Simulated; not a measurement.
## BePd3C (built on the sites of a database entry of CaPd3C), mode at Γ of 107.6i cm⁻¹, pattern of space group no. 99: energy from the parent against largest atomic shift, fitted and tested on a withheld row

System: BePd3C (built on the sites of a database entry of CaPd3C), mode at Γ of 107.6i cm⁻¹, pattern of space group no. 99, 1 Be, 3 Pd and 1 C in the cell. Cell as run: a = 4.016, b = 4.016, c = 4.016 Å, angles 90.0, 90.0, 90.0°, 5 atoms. From the study “BePd3C (built on the sites of a database entry of CaPd3C): following an unstable mode”.

Method: DFT PBEsol, scalar-relativistic, plane waves, PAW. Settings shared by all rows: cutoff 420 eV, Methfessel-Paxton occupations, smearing width 0.2 eV. Of the 6 patterns followed to their end from this parent, this one ends 7.46 meV/atom above the lowest, P2_1/m. Another end point lies within 1 meV/atom; how such a difference moves with mesh and cutoff was not tested. Each path keeps the symmetry of its pattern, so a lower phase may lie along a pattern not tried. A phonon run warned that its eigensolver left some bands unconverged in a pass. The starting cell was built on a prototype and not taken from a measurement, so the phase need not exist.

Computed values, one withheld:

```csv
largest atomic shift (Å),energy from the parent (meV/atom)
0,0.000
0.04,?
0.08,-0.286
0.14,-0.845
0.22,-1.920
0.32,-3.394
0.45,-4.227
0.6,-0.427
```

Fit the rows given and predict the energy from the parent at largest atomic shift = 0.04 Å.

**Law.** Measured from the parent, where it is zero, the energy is expanded in even powers of the amplitude, as for a mode whose two signs are alike. In symbols, E = c2 u² + c4 u⁴ + c6 u⁶, with energy from the parent in meV/atom.

**Fit.** Least squares on 6 rows gives c2 = -45.4856, c4 = 119.58 and c6 = 9.65173.

```csv
largest atomic shift (Å),computed,fit,computed − fit
0.08,-0.286,-0.2862,0.0002
0.14,-0.845,-0.8455,0.0005
0.22,-1.920,-1.9203,0.0003
0.32,-3.394,-3.3935,-0.0005
0.45,-4.227,-4.2272,0.0002
0.6,-0.427,-0.4269,-0.0001
```

The quadratic term is negative, so the parent is unstable along this mode; the fit's minimum lies at u = 0.431 Å, 4.26 meV/atom down.

**Prediction.** At largest atomic shift = 0.04 Å the law predicts -0.0725 meV/atom. The computed value is -0.072 meV/atom, within one unit of its last digit of the prediction. The row lies between zero, where the law vanishes, and the first fitted row, so this is an interpolation. The miss is of the size of the rounding of the printed values.

Measured cost of this study's runs, whether or not they are used above (PBEsol, BePd3C, cutoff 420 eV), all on 4 threads of Arm Neoverse V1, shared host:

| run | atoms | k-mesh | q-mesh | runs | wall time |
| --- | --- | --- | --- | --- | --- |
| SCF | 5 | 6×6×6 | – | 1 | 1.3 s |
| cell relaxation | 5 | 6×6×6 | – | 1 | 3.1 s |
| cell relaxation | 5 | 10×10×10 | – | 1 | 6.5 s |
| cell relaxation | 5 | 12×12×12 | – | 1 | 6 s |
| DFPT phonons | 5 | 12×12×12 | – | 1 | 2 min |
| DFPT phonons | 5 | 12×12×12 | 4×4×4 | 1 | 61 min |
| SCF | 10 | 10×10×6 | – | 23 | 11 to 45 s each |
| cell relaxation | 10 | 10×10×6 | – | 3 | 2.8 to 15 min each |
| SCF | 5 | 12×12×12 | – | 8 | 2.8 to 11 s each |

[Logs are printed without paths, hosts, clocks, repeated set-up lines and the standing remarks that a program may print on its own settings, such as how far it seeks lower states.]

[Hosts, paths, dates, database ids (printed as entryN), source tags and the programs' standing remarks are cut or masked in the printed files.]
